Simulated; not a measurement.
# Nb(100) film of 3 layers: lattice stability ahead of a resistivity run

Question: is the lattice of Nb(100) film of 3 layers stable, and if so, what are its coupling constant and resistivity?

Main program and level: unnamed code; DFT PBEsol, scalar-relativistic, plane waves, PAW.

Most raw output is cut from this account.

### Step 1. Starting point

The cell holds 3 atoms: 3 Nb. Cell: a = 3.300 Å, b = 3.300 Å, c = 14.300 Å, α = 90.0°, β = 90.0°, γ = 90.0°. It derives from Nb. Vacuum lies along c.

### Step 2. Rough relaxation

The start is far from rest, so a relaxation with loose thresholds does the first part.

The input, input.yaml:

```yaml
crystal:
  lattice:
    - [3.3, 0.0, 0.0]
    - [0.0, 3.3, 0.0]
    - [0.0, 0.0, 14.3]
  atoms:
    - { symbol: Nb, position: [0.0, 0.0, 0.38461538] }
    - { symbol: Nb, position: [0.5, 0.5, 0.5] }
    - { symbol: Nb, position: [0.0, 0.0, 0.61538462] }
  periodic: [true, true, false]
kpoints:
  mp_grid: { grid: [6, 6, 1] }
hamiltonian:
  xc: pbesol
scf:
  occupations: { method: gaussian, width: 0.1 }
output:
  forces: true
  stress: true
  eigenvalues: true
relax:
  adjacent_minimum: "off"
  f_tol: 0.05
  max_steps: 80
  cell: { stress_2d_tol: 0.02 }
```

On the command line:

```sh
$ dft run input.yaml --threads 4 --pin off --max-ram 16384MiB --backend cpu --events-out ev --progress --plain --runs-dir out
```

Wall time 8.6 s (4 threads of Arm Neoverse V2, shared host); peak memory 0.6 GiB.

Step by step:

```
step  energy less that of the first step (eV)  largest force component (eV/Å)  volume (Å³)
   1                                   0.0000                          2.2384       331.06
   2                                  -0.6331                          0.1730       323.00
   3                                  -0.6563                          0.0215       312.36
   4                                  -0.6569                          0.0040       313.95
  5*                                  -0.6566                          0.0039       313.95
```

Relaxation steps marked * repeat the geometry before them on a plane-wave basis chosen anew for their cell, so energy and pressure can jump there.

Forces are held to the 16 operations that the run works with; a distortion that breaks them can't arise in this run.

```
cell as run  before  after  change
      a (Å)   3.300  3.214  -2.6 %
      b (Å)   3.300  3.214  -2.6 %
```

The atoms that moved most (Å, along periodic axes as changes of fractional coordinates times the final cell, across vacuum about the mean position):

```
atom     dx     dy      dz  length
 Nb3  0.000  0.000  -0.185   0.185
 Nb1  0.000  0.000   0.185   0.185
```

Final coordinates:

```xyz
3
Lattice="3.2136 0.0000 0.0000 0.0000 3.2136 0.0000 0.0000 0.0000 30.4000" Properties=species:S:1:pos:R:3
Nb    0.0000    0.0000    5.6853
Nb    1.6068    1.6068    7.1500
Nb    0.0000    0.0000    8.6147
```

Numbers from this step:

| Quantity | Value |
| --- | --- |
| metallic on mesh | yes |
| gap on the k-mesh | 0 eV |

The relaxation ends with a largest force component of 0.0039 eV/Å.

### Step 3. Relaxing cell and atoms

Lattice constant and positions set the bands and the force constants, so the cell is relaxed first.

input.yaml, the sections that differ from step 2:

```yaml
crystal:
  lattice:
    - [3.2135912958, 0.0, 0.0]
    - [0.0, 3.2135912958, 0.0]
    - [0.0, 0.0, 30.400000264]
  atoms:
    - { symbol: Nb, position: [0.0, 0.0, 0.1870175389] }
    - { symbol: Nb, position: [0.5, 0.5, 0.2351973664] }
    - { symbol: Nb, position: [0.0, 0.0, 0.2833771939] }
  periodic: [true, true, false]
kpoints:
  mp_grid: { grid: [10, 10, 1] }
relax:
  adjacent_minimum: "off"
  f_tol: 0.005
  max_steps: 80
  cell: { stress_2d_tol: 0.02 }
# hamiltonian, scf, output: as in step 2
```

Wall time 13 s (4 threads); peak memory 0.67 GiB; 49 s of CPU time.

Little changed from the start: no atom moved by 0.005 Å and no cell edge by 0.1 %.

### Step 4. Relaxing tightly for phonons

Phonons are second derivatives about the minimum, so the remaining forces must be small: the thresholds are tightened.

The input, input.yaml:

```yaml
crystal:
  lattice:
    - [3.2141448267, 0.0, 0.0]
    - [0.0, 3.2141448267, 0.0]
    - [0.0, 0.0, 30.400000264]
  atoms:
    - { symbol: Nb, position: [0.0, 0.0, 0.1870948679] }
    - { symbol: Nb, position: [0.5, 0.5, 0.2351973664] }
    - { symbol: Nb, position: [0.0, 0.0, 0.2832998649] }
  periodic: [true, true, false]
kpoints:
  mp_grid: { grid: [8, 8, 1] }
hamiltonian:
  xc: pbesol
scf:
  occupations: { method: methfessel_paxton, width: 0.2 }
output:
  forces: true
  stress: true
  eigenvalues: true
  write_density: true
  write_potential: true
  elf: true
  volumetric_format: npy
relax:
  adjacent_minimum: "off"
  f_tol: 0.001
  max_steps: 60
  cell: { stress_2d_tol: 0.002 }
```

Wall time 11 s (4 threads); peak memory 0.64 GiB.

The steps of the relaxation:

```
step  energy less that of the first step (eV)  largest force component (eV/Å)  volume (Å³)
   1                                   0.0000                          0.0588       314.05
   2                                  -0.0003                          0.1145       317.61
   3                                  -0.0016                          0.0001       316.52
   4                                  -0.0016                          0.0000       316.49
   5                                  -0.0017                          0.0001       316.49
```

The log counts 1 steps on a newly chosen plane-wave basis, not all of them marked here; energy and pressure can jump at such steps.

```
cell as run  before  after  change
      a (Å)   3.214  3.227  +0.4 %
      b (Å)   3.214  3.227  +0.4 %
```

The atoms that moved most (Å, along periodic axes as changes of fractional coordinates times the final cell, across vacuum about the mean position):

```
atom     dx     dy      dz  length
 Nb3  0.000  0.000  -0.011   0.011
 Nb1  0.000  0.000   0.011   0.011
```

Final coordinates:

```cif
data_structure
_symmetry_space_group_name_H-M 'P 1'
_symmetry_Int_Tables_number 1
_cell_length_a 3.2266
_cell_length_b 3.2266
_cell_length_c 30.4000
_cell_angle_alpha 90.000
_cell_angle_beta 90.000
_cell_angle_gamma 90.000
_cell_volume 316.49
loop_
_atom_site_label
_atom_site_type_symbol
_atom_site_fract_x
_atom_site_fract_y
_atom_site_fract_z
_atom_site_occupancy
Nb1 Nb 0.00000 0.00000 0.18747 1
Nb2 Nb 0.50000 0.50000 0.23520 1
Nb3 Nb 0.00000 0.00000 0.28292 1
```

Electrostatic potential energy in the ca plane at fractional y = 0.000, with atoms of Nb within 0.2 Å of it. With pseudopotentials it is smooth inside the atoms' cores, unlike the true potential.

Values in eV, 5 rows by 16 columns, each cell a mean:
```
  0   0   0  -1  -8 -56 -38  -9 -59 -34  -3   0   0   0   0   0
  0   0   0   0  -3 -14  -9  -4 -15  -9  -1   0   0   0   0   0
  0   0   0   0  -1  -4  -3  -3  -4  -3  -1   0   0   0   0   0
  0   0   0  -1  -4 -25 -16  -5 -26 -15  -2   0   0   0   0   0
  0   0   0  -1  -9 -63 -44 -11 -66 -40  -3   0   0   0   0   0
```
Columns run along c (16.0 Å, from fractional 0.00 to 0.53 of the cell; values clipped at the 3rd and 97th percentile), rows up along a (3.2 Å). Atoms in or near the plane, at fractional coordinates: Nb at (0.19, 0.00), Nb at (0.28, 0.00).

ELF in the ca plane at fractional y = 0.000, with atoms of Nb within 0.2 Å of it. It is the smooth field of the valence electrons, not physical close to the nuclei.

Values, 5 rows by 16 columns, each cell a mean:
```
0.00 0.00 0.01 0.03 0.15 0.64 0.50 0.38 0.62 0.51 0.06 0.02 0.00 0.00 0.00 0.00
0.00 0.00 0.01 0.07 0.14 0.29 0.35 0.43 0.33 0.21 0.12 0.03 0.00 0.00 0.00 0.00
0.00 0.00 0.01 0.09 0.23 0.30 0.45 0.41 0.40 0.26 0.18 0.05 0.00 0.00 0.00 0.00
0.00 0.00 0.01 0.05 0.12 0.41 0.36 0.43 0.42 0.27 0.09 0.03 0.00 0.00 0.00 0.00
0.00 0.00 0.01 0.03 0.17 0.59 0.52 0.36 0.56 0.56 0.06 0.02 0.00 0.00 0.00 0.00
```
Columns run along c (16.0 Å, from fractional 0.00 to 0.53 of the cell), rows up along a (3.2 Å). Atoms in or near the plane, at fractional coordinates: Nb at (0.19, 0.00), Nb at (0.28, 0.00).

Valence density in the ca plane at fractional y = 0.000, with atoms of Nb within 0.2 Å of it. It is the smooth field of the valence electrons, not physical close to the nuclei.

Ten steps, logarithmic in the rise over the least value, from '0' (0.0 e/Å³) to '9' (4.9 e/Å³), each cell a mean:
```
00000000000126899964468999631000000000000000
00000000000124688754446887421000000000000000
00000000000012345444444554211000000000000000
00000000000012233433334333210000000000000000
00000000000012334443344433210000000000000000
00000000000013566544445665311000000000000000
00000000000125899854457998521000000000000000
00000000000136999964469999731000000000000000
```
Columns run along c (16.0 Å, from fractional 0.00 to 0.53 of the cell), rows up along a (3.2 Å). Atoms in or near the plane, at fractional coordinates: Nb at (0.19, 0.00), Nb at (0.28, 0.00).

The relaxation ends with a largest force component of 6.5e-5 eV/Å.

### Step 5. Phonons by linear response: q 2×2×1, k 6×6×1

Before any scattering is computed, the phonons show whether the structure is a minimum.

The input, input.yaml:

```yaml
crystal:
  lattice:
    - [3.2265774373, 0.0, 0.0]
    - [0.0, 3.2265774373, 0.0]
    - [0.0, 0.0, 30.400000264]
  atoms:
    - { symbol: Nb, position: [0.0, 0.0, 0.1874724525] }
    - { symbol: Nb, position: [0.5, 0.5, 0.2351973664] }
    - { symbol: Nb, position: [0.0, 0.0, 0.2829222803] }
  periodic: [true, true, false]
kpoints:
  mp_grid: { grid: [6, 6, 1] }
hamiltonian:
  xc: pbesol
scf:
  occupations: { method: methfessel_paxton, width: 0.2 }
output:
  eigenvalues: true
phonons:
  method: dfpt
  qmesh: [2, 2, 1]
  temperatures: { t_max: 1000, t_step: 50 }
  qpath:
    path: [[0.0, 0.0, 0.0], [0.0, 0.5, 0.0], [0.5, 0.5, 0.0], [0.0, 0.0, 0.0]]
    npoints: 10
```

It took 94 s on 4 threads; peak memory 1.1 GiB; 6 min of CPU time.

This step gave:

* zero point energy: 0.09315 eV/cell
* share of imaginary modes in the plain interpolation between solved wavevectors: 0.0092
* highest frequency, solved or plainly interpolated: 280.2 cm⁻¹

Solved on the 2×2×1 mesh alone; all other wavevectors are interpolated. Phonon branches along the path, in cm⁻¹:

```
  point  branch 1  branch 2  branch 3  branch 4  branch 5  branch 6  branch 7  branch 8  branch 9
      Γ         0         0         0       104       104       222       252       252       270
halfway        18        64       113       123       134       197       229       248       269
      X        75       109       125       159       161       177       194       221       280
halfway       107       118       147       153       163       180       220       237       276
      M       128       128       134       134       194       198       217       271       271
halfway        86       110       127       132       142       182       238       251       259
      Γ         0         0         0       104       104       222       252       252       270
```

Lowest modes at the softest wavevector of the mesh. Modes at q = (0.000, 0.500, 0.000):

```
mode  frequency (cm⁻¹)
   1              75.0
   2             109.0
   3             124.8
   4             159.0
   5             161.0
   6             176.9
```

Displacements in mode 1 (75.0 cm⁻¹), the largest set to 1, in the home cell:
```
Nb1  0.00  1.00  0.00
Nb2  0.00  0.00  0.80
Nb3  0.00 -1.00  0.00
```

Displacements in mode 5 (161.0 cm⁻¹), the largest set to 1, in the home cell:
```
Nb1  0.00  0.00 -1.00
Nb2  0.00 -0.78  0.00
Nb3  0.00  0.00  1.00
```

The modes, Nb has structure finer than the step of the table below, so its rows give means over 10 cm⁻¹, whole bins alone (the curve runs from -27.3 to 298 cm⁻¹). Peaks (cm⁻¹: height): 112.0: 0.0565, 128.4: 0.0859, 179.6: 0.0519, 220.6: 0.0664, 249.3: 0.0468, 271.8: 0.0557.

Phonopy on the run's constants, 17x17x1 mesh, Gaussian sigma 2.3 cm⁻¹. Modes, Nb against wavenumber; means over each step:

```
wavenumber (cm⁻¹)  modes, Nb (1/cm⁻¹/cell)
              -20                  0.00301
              -10                  0.00529
                0                  0.00263
               10                  0.00381
               20                  0.00338
               30                  0.00951
               40                  0.00916
               50                  0.00876
               60                   0.0156
               70                   0.0164
               80                   0.0202
               90                   0.0231
              100                   0.0245
              110                   0.0497
              120                   0.0550
              130                   0.0807
              140                   0.0689
              150                   0.0497
              160                   0.0316
              170                   0.0194
              180                   0.0457
              190                   0.0309
              200                   0.0197
              210                   0.0180
              220                   0.0505
              230                   0.0382
              240                   0.0345
              250                   0.0401
              260                   0.0423
              270                   0.0524
              280                   0.0272
              290                   1.9e-4
```

No LO-TO term; unit eigenvectors of the mass-weighted matrix. Modes at Γ:

```
mode  frequency (cm⁻¹)  symmetry
   1               0.0   unnamed
   2               0.0   unnamed
   3               0.0   unnamed
   4             104.0        Eg
   5             104.0        Eg
   6             222.1       A1g
   7             251.5        Eu
   8             251.5        Eu
   9             270.4       A2u
```

Displacements in mode 5 (104.0 cm⁻¹), the largest set to 1:
```
Nb1 -1.00  0.02  0.00
Nb2  0.00  0.00  0.00
Nb3  1.00 -0.02  0.00
```

Displacements in mode 9 (270.4 cm⁻¹), the largest set to 1:
```
Nb1  0.00  0.00 -0.50
Nb2  0.00  0.00  1.00
Nb3  0.00  0.00 -0.50
```

Among the solved wavevectors the lowest mode, translations apart, is 75 cm⁻¹, so these are real on this k mesh.

### Step 6. Coupling and resistivity: q 2×2×1, k 6×6×1, scattering 8×8×1

A first run on coarse meshes.

input.yaml: that of step 5 with these lines changed.

```diff
@@ -25 +25,5 @@
     npoints: 10
+  electrical_resistivity:
+    mesh: [8, 8, 1]
+    temperatures: [20.0, 50.0, 77.0, 100.0, 150.0, 200.0, 300.0, 400.0, 600.0, 800.0]
+  electron_occupations: "off"
```

Wall time 79 s (4 threads); peak memory 1.1 GiB.

The run ended with an error.

The program's message: “electrical resistivity: the mode of lowest frequency at the wavevector [0.0000, 0.1250, 0.0000] is imaginary, -17.71 cm⁻¹ (written negative): every mode at the wavevectors of the force constants' own …”

The run stops because a mode is imaginary on the scattering mesh, where no scattering rate is defined; denser k meshes, other smearings and, between solved wavevectors, finer q meshes show whether the instability is real.

### Step 7. Coupling and resistivity: q 2×2×1, k 8×8×1, scattering 12×12×1

The next rung changes the k mesh of the density and its response; the scattering mesh, which samples the Fermi surface.

input.yaml: that of step 6 with these lines changed.

```diff
@@ -11,3 +11,3 @@
 kpoints:
-  mp_grid: { grid: [6, 6, 1] }
+  mp_grid: { grid: [8, 8, 1] }
 hamiltonian:
@@ -26,4 +26,3 @@
   electrical_resistivity:
-    mesh: [8, 8, 1]
+    mesh: [12, 12, 1]
     temperatures: [20.0, 50.0, 77.0, 100.0, 150.0, 200.0, 300.0, 400.0, 600.0, 800.0]
-  electron_occupations: "off"
```

Elapsed: 1.9 min, on 4 threads; peak memory 1.2 GiB.

The run ended with an error.

The program's message: “electrical resistivity: the mode of lowest frequency at the wavevector [0.0000, 0.1667, 0.0000] is imaginary, -26.72 cm⁻¹ (written negative): every mode at the wavevectors of the force constants' own …”

The run stops because a mode is imaginary on the scattering mesh, where no scattering rate is defined; denser k meshes, other smearings and, between solved wavevectors, finer q meshes show whether the instability is real.

### Step 8. Summary of results

```yaml
phonon_run_of_the_rows_without_a_label_of_their_own: PBEsol, q 2×2×1, k 6×6×1
softest_mode_on_the_q_mesh: 75 cm⁻¹ at q = (0, 0.5, 0)
highest_frequency_solved_or_plainly_interpolated: 280 cm⁻¹
```

No coupling constant or resistivity was obtained: the scattering run stopped at an imaginary mode. The structure was built by hand as an ordered model, and its stability against other phases was not tested.

[Logs are printed without paths, hosts, clocks, repeated set-up lines and the standing remarks that a program may print on its own settings, such as how far it seeks lower states.]

[Hosts, paths, dates, database ids (printed as entryN), source tags and the programs' standing remarks are cut or masked in the printed files.]
